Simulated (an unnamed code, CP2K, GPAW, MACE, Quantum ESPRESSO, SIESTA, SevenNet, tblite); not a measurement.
## Running random packing of Ge3N4 (70 atoms) with tblite

Wanted: tblite inputs and outputs for random packing of Ge3N4 (70 atoms), checked against a plane-wave reference.

Method: the method is named at each step, in tblite 0.8.0.

**1. Set-up**

The cell holds 70 atoms: 30 Ge and 40 N. Cell: a = 9.946 Å, b = 9.946 Å, c = 9.946 Å, α = 90.0°, β = 90.0°, γ = 90.0°. 70 atoms (30 Ge, 40 N) packed at random in a cube at 4.62 g/cm³ and pushed apart as soft spheres, cations and anions kept from their own kind; a start for melting by ab initio MD, not an equilibrated structure. Then every atom was moved at random, 0.02 Å r.m.s. a Cartesian component.

The yardstick, on the same geometry:

| Item | Value |
| --- | --- |
| method | Kohn-Sham DFT, PBE, SSSP efficiency 1.3.0 pseudopotentials, plane waves (Quantum ESPRESSO 7.5); sssp-pbe-1.3.0-efficiency, cutoffs 60/480 Ry, Γ point |
| r.m.s. force component | 1.145 eV/Å |
| longest force | 3.745 eV/Å |
| pressure | -5.791 GPa |
| time | 5.5 min on 4 MPI ranks of Intel Xeon Platinum 8375C at 2.90GHz (Ice Lake), shared host |
| CPU time | 22 min |

**2. GFN1-xTB**

Method: GFN1-xTB tight binding, diagonalisation.

File run.py:

```python
import numpy as np
from ase.io import read
from tblite.ase import TBLite

atoms = read("structure.xyz")
atoms.calc = TBLite(method="GFN1-xTB", electronic_temperature=580, accuracy=1.0, max_iterations=250, mixer_damping=0.4, verbosity=1)
energy = atoms.get_potential_energy()
forces = atoms.get_forces()
print(f"energy {energy:.6f} eV")
print("forces (eV/A)")
for i, (a, f) in enumerate(zip(atoms, forces)):
    print(f"{i:4d} {a.symbol:2s} {f[0]:10.5f} {f[1]:10.5f} {f[2]:10.5f}")
stress = -atoms.get_stress(voigt=False) * 160.21766
print("stress (GPa, compression positive)")
for row in stress:
    print(" ".join(f"{x:10.4f}" for x in row))
print("charges (e)")
print(np.array2string(atoms.get_charges(), precision=4, suppress_small=True, max_line_width=110, threshold=100000))
```

File structure.xyz:

```xyz
70
Lattice="9.94600 0.00000 0.00000 0.00000 9.94600 0.00000 0.00000 0.00000 9.94600" Properties=species:S:1:pos:R:3 pbc="T T T"
Ge 4.22596 0.14163 6.41079
Ge 2.42951 5.58408 8.95180
Ge 4.37415 8.55744 3.12672
Ge 2.83262 2.91537 8.44933
Ge 0.16829 0.73481 8.29218
Ge 8.36787 0.99380 0.48536
Ge 7.44597 2.05882 4.80362
Ge 9.21387 4.03221 2.26819
Ge 6.85220 7.46766 4.60052
Ge 1.79993 3.42640 6.01295
Ge 6.27971 5.80061 8.08272
Ge 8.54292 6.27483 6.31750
Ge 8.69310 9.25028 2.99206
Ge 1.27836 6.42114 1.58818
Ge 9.10397 2.72610 6.77860
Ge 7.58184 4.73817 0.30803
Ge 6.44501 1.50344 2.25088
Ge 5.72452 4.03360 5.45717
Ge 1.55595 0.95412 1.38737
Ge 7.54265 7.86460 0.75192
Ge 3.91514 7.53181 7.85147
Ge 6.60106 1.46246 8.44147
Ge 6.38722 8.68773 7.29191
Ge 4.46864 5.84765 0.88659
Ge 3.77988 3.54446 2.41409
Ge 1.99746 8.52641 6.22530
Ge 2.69169 0.03491 8.94016
Ge 0.02675 1.93738 3.84652
Ge 4.52255 5.87291 3.65695
Ge 4.90358 8.51865 0.47621
N 3.59051 9.65896 1.88596
N 8.65610 1.04851 2.31294
N 7.29092 7.44766 8.26423
N 2.66463 6.90372 2.78468
N 9.32985 7.34771 9.51305
N 2.57383 1.05905 4.85166
N 1.51478 8.51407 8.57932
N 1.48404 9.64573 3.24986
N 8.16209 9.84395 7.20548
N 3.88352 4.05638 5.06321
N 2.26669 2.78667 3.26507
N 4.85494 1.59643 9.00988
N 9.49545 0.57438 5.20643
N 5.82647 4.02455 1.41571
N 6.26121 2.49396 6.67237
N 0.15078 8.17332 6.32367
N 4.04066 5.19669 7.98863
N 7.36660 3.78087 8.36280
N 8.20704 6.62006 2.02053
N 6.16185 6.35798 0.19783
N 3.54078 2.72491 0.76236
N 4.30702 9.32895 8.35046
N 7.20747 9.39012 4.78243
N 2.38744 1.48166 7.21433
N 3.13727 7.39595 0.45105
N 7.68130 9.37291 9.59699
[... 10 atom lines left out ...]
N 7.63236 2.99902 3.11837
N 1.51786 5.45031 6.66422
N 0.34155 2.13948 0.25223
N 6.38096 9.61291 2.50351
```

Run with:

```bash
$ OMP_NUM_THREADS=1 python run.py > output.txt
```

The log of the run:

```text
------------------------------------------------------------
  cycle        total energy    energy error   density error
------------------------------------------------------------
      1     -121.3291512066  -1.2115303E+02   1.1877660E+00
      2     -54.06107000644   6.7268081E+01   1.9950833E+00
      3      110.1585529994   1.6421962E+02   2.0986130E+00
      4     -127.6737318402  -2.3783228E+02   8.0705214E-01
      5     -127.5318004521   1.4193139E-01   7.6919962E-01
      6     -146.5043583649  -1.8972558E+01   6.0457339E-01
      7     -140.5958913278   5.9084670E+00   6.5842316E-01
      8     -168.3450207632  -2.7749129E+01   3.3574079E-01
      9     -167.8513534583   4.9366730E-01   3.1575027E-01
     10     -167.5127341105   3.3861935E-01   3.0110697E-01
     11     -170.3561490207  -2.8434149E+00   2.2113126E-01
     12     -170.2143896963   1.4175932E-01   2.2963546E-01
     13     -171.4876267166  -1.2732370E+00   1.7586901E-01
     14     -172.2446872276  -7.5706051E-01   1.4667713E-01
     15     -173.2461457042  -1.0014585E+00   9.4294450E-02
     16     -173.3707085546  -1.2456285E-01   7.5817983E-02
     17     -173.5203971544  -1.4968860E-01   5.4748660E-02
     18     -173.5901561930  -6.9759039E-02   3.2912157E-02
     19     -173.6265729792  -3.6416786E-02   2.3349393E-02
     20     -173.6163557661   1.0217213E-02   2.3000689E-02
     21     -173.6311187026  -1.4762937E-02   2.1243149E-02
     22     -173.6460847566  -1.4966054E-02   1.2060131E-02
     23     -173.6524009956  -6.3162390E-03   7.4722530E-03
     24     -173.6525448185  -1.4382291E-04   6.1538909E-03
[...]
33     -173.6548324233  -4.8515666E-06   1.7247138E-04
     34     -173.6548327781  -3.5482921E-07   1.3176586E-04
     35     -173.6548324624   3.1566529E-07   1.3061619E-04
     36     -173.6548327901  -3.2765064E-07   1.0727171E-04
     37     -173.6548331919  -4.0176923E-07   7.9824870E-05
     38     -173.6548333606  -1.6873031E-07   5.7710107E-05
     39     -173.6548335071  -1.4647247E-07   2.6198493E-05
     40     -173.6548335255  -1.8464220E-08   1.5211679E-05
------------------------------------------------------------
energy -4725.388710 eV
forces (eV/A)
   0 Ge   -0.74495    0.02480   -2.02642
   1 Ge    0.12634   -0.64682   -0.69733
   2 Ge   -0.05634    0.83430    0.68651
   3 Ge    0.76273   -0.42783    0.22230
   4 Ge   -0.22353   -0.11581   -0.00914
   5 Ge    0.28338    0.28967   -1.05135
   6 Ge    0.37858    0.15843    0.59683
   7 Ge   -0.09246   -0.23718    0.46219
   8 Ge    0.91286    0.88150    1.31817
   9 Ge    0.10617    2.27134   -0.38658
  10 Ge    0.02114    0.01629    0.65050
  11 Ge    1.40085   -0.84048   -0.93915
  12 Ge   -0.59296   -1.00648    2.35867
  13 Ge    0.75206   -0.51635    0.34412
  14 Ge    1.21848    2.11320    1.16645
  15 Ge   -1.53045   -0.84428    0.72429
  16 Ge   -0.88826    0.11035    0.71132
  17 Ge   -1.43140   -0.77050    0.29249
  18 Ge    1.08092    0.01926    0.83879
  19 Ge    1.56020   -1.24319   -0.82423
  20 Ge   -1.12092   -0.45857   -0.79597
  21 Ge   -0.74956    1.24359   -0.36117
  22 Ge    1.99268    0.47853   -0.96809
  23 Ge    0.58304   -0.41558   -0.00830
[...]
62 N     0.29769    1.27155   -0.97920
  63 N     0.24994   -1.32205   -0.83529
  64 N    -0.36932    1.17992   -0.28633
  65 N    -0.44563   -0.93085    1.17051
  66 N    -0.68268    0.35070    0.92615
  67 N     0.88530   -1.50324   -0.43311
  68 N    -0.90992   -2.04786   -0.68775
  69 N     0.88448   -0.98383    0.25713
stress (GPa, compression positive)
   -8.9657    -0.1644    -0.7806
   -0.1644    -8.8397     0.1246
   -0.7806     0.1246    -7.9103
charges (e)
[ 0.3885  0.3517  0.4454  0.3732  0.3967  0.2866  0.3718  0.3515  0.3651  0.3953  0.3942  0.3959  0.4107
  0.3745  0.2941  0.3588  0.3495  0.2704  0.3674  0.3987  0.3846  0.3471  0.3893  0.3704  0.3814  0.3638
  0.3399  0.3849  0.3698  0.4111 -0.235  -0.3328 -0.2479 -0.2675 -0.2269 -0.1699 -0.3058 -0.1973 -0.2461
 -0.2946 -0.2486 -0.3214 -0.267  -0.333  -0.2931 -0.2168 -0.34   -0.2899 -0.2719 -0.3352 -0.2698 -0.3288
 -0.2821 -0.3376 -0.3306 -0.3334 -0.1903 -0.2879 -0.3075 -0.3664 -0.3077 -0.1958 -0.2199 -0.257  -0.3037
 -0.1868 -0.3251 -0.2147 -0.288  -0.3085]
```

Banners, paths, timers and routine set-up lines are dropped from the logs unmarked, and long logs keep their key lines alone; longer cuts are marked.

Against the reference:

```
r.m.s. force component                  : 0.9981 eV/Å
r.m.s. difference of force components   : 735.3 meV/Å
longest difference of force vectors     : 2423 meV/Å
force difference over r.m.s. force      : 64.2 %
slope of forces against the reference's : 0.6737
correlation of force components         : 0.773
pressure                                : -8.572 GPa
pressure difference                     : -2.781 GPa
```

Length of the force difference by element (eV/Å):

| element | atoms | mean | most |
| --- | --- | --- | --- |
| Ge | 30 | 1.3 | 2.2 |
| N | 40 | 1.0 | 2.4 |

Local excerpt of 12 atoms (numbers count through the whole input) about N32, picked at random; x, y, z are measured from there.

| atom | x | y | z | distance (Å) | Mulliken charge (e) | Fx | Fy | Fz (eV/Å) |
| --- | --- | --- | --- | --- | --- | --- | --- | --- |
| N32 | 0.00 | 0.00 | 0.00 | 0.00 | -0.33 | 1.21 | -1.82 | 0.51 |
| Ge6 | -0.29 | -0.05 | -1.83 | 1.85 | 0.29 | 0.28 | 0.29 | -1.05 |
| Ge13 | 0.04 | -1.74 | 0.68 | 1.87 | 0.41 | -0.59 | -1.01 | 2.36 |
| Ge28 | 1.32 | 0.89 | 1.53 | 2.21 | 0.38 | 0.14 | -1.46 | -0.32 |
| Ge17 | -2.21 | 0.45 | -0.06 | 2.26 | 0.35 | -0.89 | 0.11 | 0.71 |
| N67 | -1.02 | 1.95 | 0.81 | 2.35 | -0.33 | -0.68 | 0.35 | 0.93 |
| N70 | -2.28 | -1.38 | 0.19 | 2.67 | -0.31 | 0.88 | -0.98 | 0.26 |
| N69 | 1.63 | 1.09 | -2.06 | 2.85 | -0.29 | -0.91 | -2.05 | -0.69 |
| Ge7 | -1.21 | 1.01 | 2.49 | 2.95 | 0.37 | 0.38 | 0.16 | 0.60 |
| Ge19 | 2.85 | -0.09 | -0.93 | 2.99 | 0.37 | 1.08 | 0.02 | 0.84 |
| Ge8 | 0.56 | 2.98 | -0.04 | 3.04 | 0.35 | -0.09 | -0.24 | 0.46 |
| N43 | 0.84 | -0.47 | 2.89 | 3.05 | -0.27 | -0.06 | 2.35 | -1.88 |

Atoms are counted from 1 here, from 0 in the log.

Forces lie 64 % from the reference's.

**3. What came out**

* force difference from the reference: tblite GFN1-xTB, 64 %

Tight binding differs by 64 % (tblite GFN1-xTB); it is another model, with fitted parameters of its own, and the xTB methods hold dispersion. tblite GFN1-xTB, at 64 %: too far off to be of use; its pressure misses by -2.8 GPa. Periodic xTB results under one method name differ between programs and library versions. The reference's pressure holds the uncorrected Pulay stress of its 60 Ry basis, so small pressure differences, and their order, may be the reference's own error. The reference's pressure of -5.8 GPa belongs to a cell and atoms that aren't relaxed at this level. The electronic-structure runs sample only Γ, in a cell whose shortest periodic width is 10 Å, which is coarse for a cell with partly filled levels.

[Also dropped from logs without a mark: logging warnings of Python, and SIESTA's first energy breakdown and zero terms.]

[Logs are printed without paths, hosts, clocks, repeated set-up lines and the standing remarks that a program may print on its own settings, such as how far it seeks lower states.]

[Hosts, paths, dates, database ids (printed as entryN), source tags and the programs' standing remarks are cut or masked in the printed files.]
